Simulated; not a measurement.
# The MXene Ti3N2 with O ends: bands and core levels, part 2 of 3

What would XPS and angle-resolved spectra of the MXene Ti3N2 with O ends look like?

DFT, PBE, plane-wave PAW, default files, scalar-relativistic (the session's first sound run).

So far, work function, upper face (eV): step 2 (relaxation) 5.50.

In doubt: the core-hole state may not be the lowest (step 4), which bears on core levels.

### Step 3. Layer-resolved bands, DOS and potential (continued)

The planar mean, electrostatic potential oscillates, so the rows of the table below give means over windows of 1.01 Å about each position, cut where the curve ends. Its maxima inside the range that stand out by 2 % of the span (Å: eV): 9.1: -8.55, 10.1: -8.29, 11.6: -8.29, 12.6: -8.55. Its minima: 8.4: -13.5, 9.5: -9.96, 10.8: -13.2, 12.2: -9.96, 13.3: -13.5.

From the Fermi level. The planar mean, electrostatic potential by z; means over each step:

z (Å), planar mean, electrostatic potential (eV) and a bar from the least value:
```
     0.51        5.5 ##############################
     1.52        5.5 ##############################
     2.53        5.5 ##############################
     3.54        5.5 ##############################
     4.55        5.5 ##############################
     5.56        5.5 ##############################
     6.57        3.4 ##########################
     7.58       -9.6 #####
     8.59      -11.8 #
     9.60       -9.1 ######
    10.61      -11.3 ##
    11.62       -9.5 #####
    12.63       -9.9 #####
    13.64      -12.7 
    14.65       -2.3 #################
    15.66        5.2 ##############################
    16.67        5.5 ##############################
    17.68        5.5 ##############################
    18.69        5.5 ##############################
    19.70        5.5 ##############################
    20.71        5.5 ##############################
```

The intensity has structure finer than the step of the table below, so its rows give means over 1 eV, whole bins alone (the curve runs from -21.2 to 1.38 eV). Peaks (eV: height): O K -4.2: 99.7; O K, E along x -5.5: 99.8, -4.3: 93.2; O K, E along y -5.5: 99.8, -4.3: 93.2; O K, E along z -4.0: 121; Ti L-alpha -5.3: 99.8, -0.4: 66.1.

Shapes are the site's partial DOS without matrix elements, which overweights lines from ligand s bands. Table of intensity by emission energy less the core level's binding energy, zero at the Fermi level; means over each step; 7 of 9 lines; values in % of the unpolarised maximum:

```
emission energy less the core level's binding energy (eV)    O K  O K, E along x  O K, E along y  O K, E along z  Ti L-alpha    N K  N K, E along x
                                                      -20  0.248           0.146           0.146           0.452        2.76  0.200           0.184
                                                      -19  0.394           0.180           0.180           0.823        5.61  0.267           0.242
                                                      -18  0.314           0.195           0.195           0.552        4.07  0.268           0.260
                                                      -17  0.265           0.225           0.225           0.345        3.31  0.312           0.313
                                                      -16  0.313           0.287           0.287           0.364        7.05  0.455           0.477
                                                      -15  0.373           0.358           0.358           0.404        9.63  0.529           0.563
                                                      -14  0.394           0.401           0.401           0.380        3.88  0.511           0.523
                                                      -13  0.477           0.498           0.498           0.436        1.86  0.614           0.619
                                                      -12  0.624           0.658           0.658           0.555        1.44  0.817           0.822
                                                      -11  0.868           0.923           0.923           0.756        1.53   1.17            1.18
                                                      -10   1.31            1.41            1.41            1.12        2.05   1.88            1.89
                                                       -9   2.29            2.47            2.47            1.93        3.57   3.69            3.76
                                                       -8   5.79            6.21            6.21            4.96        10.4   12.9            13.5
                                                       -7   21.4            23.7            23.7            16.7        33.7   46.8            46.2
                                                       -6   67.6            78.4            78.4            45.9        75.1   86.3            85.9
                                                       -5   81.0            89.0            89.0            65.0        85.2   86.1            87.2
                                                       -4   88.1            75.7            75.7             113        52.6   73.3            77.7
                                                       -3   34.0            27.8            27.8            46.3        20.5   46.3            40.3
                                                       -2   7.32            6.36            6.36            9.24        8.24   10.0            8.41
                                                       -1   7.49            5.00            5.00            12.5        40.8   6.34            6.43
                                                        0   4.02            3.23            3.23            5.39        38.4   4.82            5.56
```

Window up to 1.6 eV. Shell moments, by row:

```
element  shell  occupied states an atom  centre of occupied part (eV)  rms width of occupied part (eV)  centre up to the window's top (eV)  rms width up to the window's top (eV)
      O     2s                    1.739                        -18.32                            2.752                              -18.21                                  3.091
      O     2p                    4.759                         -4.78                             1.41                              -4.461                                  1.898
     Ti     4s                   0.4472                         -12.2                            5.636                               -11.6                                  6.161
     Ti    4p*                   0.1969                        -8.244                            5.714                              -7.107                                  6.146
     Ti     3d                    2.587                         -5.46                            4.259                              -1.945                                  4.343
      N     2s                    1.529                        -14.92                            2.065                              -14.71                                  2.738
      N     2p                    4.121                        -5.037                            1.494                              -4.589                                  2.144
```

The spectra weight each projected shell by its atomic cross section (Dirac–Hartree–Slater) and angular factor, for linear light with the analyser at 0° from the polarisation. Broadening, on top of any smearing of the DOS itself: a Gaussian of 0.45 eV and a Lorentzian of 0.1 eV plus 0.08 times the binding energy (full widths), Fermi edge at 77 K. Each atom is damped by exp[−depth/(λ cos θ)], θ = 0° from the normal, λ from the universal curve. Curves are cut 10 eV under the photon energy, above any shell that the free atom's threshold puts out of reach, or at the lower edge of the window: 11.2 eV at 21.2 eV, 21.2 eV at 60 eV, 21.2 eV at 1486.7 eV, 21.2 eV at 2984.3 eV and 21.2 eV at 8047.8 eV. A star in tables and legends marks shells that hold the states left over by the projection (0.6 % of the filled ones), a stand-in for orbitals that the files don't project on. Dipole terms alone, which is rough above 3 keV; no background, satellites or final-state effects.

Share of each shell in the spectrum's area (%), by photon energy:

```
shell  21.2 eV  60 eV  1486.7 eV  2984.3 eV  8047.8 eV
 O 2s      0.0    8.0       52.8       56.7       56.5
 O 2p     39.8   39.9        5.0        2.4        0.7
Ti 4s      0.1    0.3        4.9        8.1       14.1
Ti 3d     16.9   26.8        6.7        2.6        0.6
 N 2s      0.0    5.8       28.4       29.1       27.6
 N 2p     43.2   19.2        1.8        0.8        0.2
```

Cross sections used, in Mb an electron:

```
shell  21.2 eV  60 eV  1486.7 eV  2984.3 eV  8047.8 eV
 O 2s        -   0.41     9.4e-4     1.4e-4     7.3e-6
 O 2p      2.7   0.89     6.3e-5     4.7e-6     9.4e-8
Ti 4s    0.081  0.043     2.3e-4     5.1e-5     4.7e-6
Ti 3d      2.5    1.2     9.2e-5     5.6e-6     7.8e-8
 N 2s        -   0.42     5.8e-4     8.1e-5     4.1e-6
 N 2p      3.1   0.61     2.8e-5     1.9e-6     3.6e-8
```

Regions along c: top from 12.3 to 18.3 Å, middle from 9.4 to 12.3 Å. The top region's edge passes close to a layer, so the weights are only a guide.

States with weight above 0.08 nearest the zero at K of the zone, within the window kept, -7.7 to 1.9 eV (levels that the program groups as degenerate share a row):

```
E (eV)  weight, total  weight, top  weight, middle  spin
 -3.89           1.00         0.43            0.13  down
 -3.89           1.00         0.43            0.13    up
  0.51           2.00         0.69            0.61  down
  0.51           2.00         0.69            0.61    up
  0.89           2.00         0.92            0.17  down
  0.89           2.00         0.92            0.17    up
  1.17           1.00         0.13            0.73  down
  1.17           1.00         0.13            0.73    up
  1.83           1.00         0.45            0.10  down
  1.83           1.00         0.45            0.10    up
```

States with weight above 0.08 nearest the zero at Γ of the zone, within the window kept, -7.7 to 1.9 eV (levels that the program groups as degenerate share a row):

```
E (eV)  weight, total  weight, top  weight, middle  spin
 -0.27           2.00         0.57            0.85  down
 -0.27           2.00         0.57            0.85    up
  0.14           1.00         0.23            0.55  down
  0.14           1.00         0.23            0.55    up
  0.30           2.00         0.97            0.05  down
  0.30           2.00         0.97            0.05    up
  1.19           2.00         0.43            1.13  down
  1.19           2.00         0.43            1.13    up
  1.21           1.00         0.41            0.19  down
  1.21           1.00         0.41            0.19    up
```

The largest force component on a free atom is 0.018 eV/Å, so the atoms are at rest for these settings too. The starting moments died away, so the state found is non-magnetic. At the Fermi level the DOS is 2.32 states/eV a cell, and on the broadened curves Ti 3d holds 82 % of the total there.

### Step 4. Core levels by total-energy differences

System of this step: Ti3N2O2. The cell holds 28 atoms: 8 O, 12 Ti and 8 N. Its edges and angles: a = 6.012 Å, b = 6.012 Å, c = 21.700 Å, α = 90.0°, β = 90.0°, γ = 120.0°. It derives from Ti3N2. How the cell was made: MXene sheet; termination: O; lattice typed at the start. Regions: L1, 4 atoms (4 O); L2, 4 atoms (4 Ti); L3, 4 atoms (4 N); in, 8 atoms (4 Ti and 4 N); rest, 8 atoms (4 Ti and 4 O). Vacuum lies along c.

XPS shifts tell sites apart. Each chosen atom gets a core hole in a self-consistent pass of its own, in a cell repeated 2×2×1 to part the hole from its images.

input.yaml reads:

```yaml
crystal:
  lattice:
    - [6.0116536496, 0.0, 0.0]
    - [-3.0058268248, 5.2062447793, 0.0]
    - [0.0, 0.0, 21.7]
  atoms:
    - { symbol: O, position: [0.3333333333, 0.1666666667, 0.6570049917] }
    - { symbol: O, position: [0.3333333333, 0.6666666667, 0.6570049917] }
    - { symbol: O, position: [0.8333333333, 0.1666666667, 0.6570049917] }
    - { symbol: O, position: [0.8333333333, 0.6666666667, 0.6570049917] }
    - { symbol: Ti, position: [0.1666666667, 0.3333333333, 0.6140337311], spin: -0.6 }
    - { symbol: Ti, position: [0.1666666667, 0.8333333333, 0.6140337311], spin: -0.6 }
    - { symbol: Ti, position: [0.6666666667, 0.3333333333, 0.6140337311], spin: -0.6 }
    - { symbol: Ti, position: [0.6666666667, 0.8333333333, 0.6140337311], spin: -0.6 }
    - { symbol: "N", position: [0.0, 0.0, 0.557170222] }
    - { symbol: "N", position: [0.0, 0.5, 0.557170222] }
    - { symbol: "N", position: [0.5, 0.0, 0.557170222] }
    - { symbol: "N", position: [0.5, 0.5, 0.557170222] }
    - { symbol: Ti, position: [0.3333333333, 0.1666666667, 0.5], spin: -0.6 }
    - { symbol: Ti, position: [0.3333333333, 0.6666666667, 0.5], spin: -0.6 }
    - { symbol: Ti, position: [0.8333333333, 0.1666666667, 0.5], spin: -0.6 }
    - { symbol: Ti, position: [0.8333333333, 0.6666666667, 0.5], spin: -0.6 }
    - { symbol: "N", position: [0.1666666667, 0.3333333333, 0.442829778] }
    - { symbol: "N", position: [0.1666666667, 0.8333333333, 0.442829778] }
    - { symbol: "N", position: [0.6666666667, 0.3333333333, 0.442829778] }
    - { symbol: "N", position: [0.6666666667, 0.8333333333, 0.442829778] }
    - { symbol: Ti, position: [0.0, 0.0, 0.3859662689], spin: -0.6 }
    - { symbol: Ti, position: [0.0, 0.5, 0.3859662689], spin: -0.6 }
    - { symbol: Ti, position: [0.5, 0.0, 0.3859662689], spin: -0.6 }
    - { symbol: Ti, position: [0.5, 0.5, 0.3859662689], spin: -0.6 }
    - { symbol: O, position: [0.3333333333, 0.1666666667, 0.3429950083] }
    - { symbol: O, position: [0.3333333333, 0.6666666667, 0.3429950083] }
    - { symbol: O, position: [0.8333333333, 0.1666666667, 0.3429950083] }
    - { symbol: O, position: [0.8333333333, 0.6666666667, 0.3429950083] }
magnetization:
  spin_polarized: true
kpoints:
  mp_grid: { grid: [6, 6, 1] }
scf:
  occupations: { method: fermi_dirac, width: 0.05 }
  n_extra_bands: 8
hamiltonian:
  xc: pbe
  pseudopotentials: { kind: paw }
output:
  forces: true
  write_potential: true
  volumetric_format: []
  core_levels:
    shells: { Ti: "2p", "N": "1s", O: "1s" }
    counted_from: fermi_level
```

Command:

```bash
> dft run input.yaml --threads 4 --pin off --max-ram 12288MiB --backend cpu --events-out ev --progress --plain --runs-dir out
```

Wall time 4.8 min (4 threads of Arm Neoverse V1, shared host); peak memory 2.9 GiB.

Numbers from this step:

- free energy: -37649.8617 eV
- energy at zero smearing: -37649.8198 eV
- smearing term TS: 0.08386 eV
- Fermi energy: 2.672 eV
- symmetry operations: 48
- work function, upper face: 5.500 eV
- work function, lower face: 5.500 eV

Levels are total-energy differences with one electron taken from the core. The electron goes to the Fermi level, so the difference is a binding energy from E_F. The hole's nearest image is 6.0 Å away.

```
atom       region  shell  level (eV)  shift (eV)  potential at nucleus, shift (V)     j lines (eV)                  doubts
  O1      layer 1     1s      529.11           -                            +0.00                -  seeded moment not kept
 Ti5      layer 2     2p      455.09       +0.49                            +0.56  458.84 / 453.22                       -
  N9      layer 3     1s      396.52           -                            +0.00                -  seeded moment not kept
Ti13  inner group     2p      454.60       +0.00                            +0.00  458.34 / 452.73                       -
```

Levels of p, d and f shells are means over their two j lines, weighted by degeneracy; the splitting comes from the atom's own solve. Shifts count from the last listed atom of each element. A higher potential at the nucleus binds core electrons more tightly, so that column is a rough initial-state shift.

The Ti 2p lines of the listed atoms alone (other atoms of the cell aren't counted), as Gaussians 0.5 eV wide, no depth weighting. The intensity by Ti 2p level; read off at these points:

Ti 2p level (eV), intensity (%) and a bar:
```
  451.750          0 
  452.000          0 
  452.250          7 ##
  452.500         52 ################
  452.750         99 ##############################
  453.000         94 ############################
  453.173        100 ##############################
  453.250         96 #############################
  453.500         39 ############
  453.750          4 #
  454.000          0 
  454.250          0 
  454.500          0 
  454.750          0 
  455.000          0 
  455.250          0 
  455.500          0 
  455.750          0 
  456.000          0 
  456.250          0 
  456.500          0 
  456.750          0 
  457.000          0 
  457.250          0 
  457.500          0 
  457.750          1 
  458.000         13 ####
  458.250         43 #############
  458.393         50 ###############
  458.500         48 ##############
  458.750         50 ###############
  459.000         35 ##########
  459.250          7 ##
  459.500          0 
  459.750          0
```

No moment survives the cycle: this start ends non-magnetic.

(Part 2 of 3 ends here.)

[Logs are printed without paths, hosts, clocks, repeated set-up lines and the standing remarks that a program may print on its own settings, such as how far it seeks lower states.]

[Hosts, paths, dates, database ids (printed as entryN), source tags and the programs' standing remarks are cut or masked in the printed files.]

[Maps of the electrostatic potential energy from the program leave out the sawtooth potential of an applied field or a dipole correction, so their vacuum need not be flat; work functions include it.]
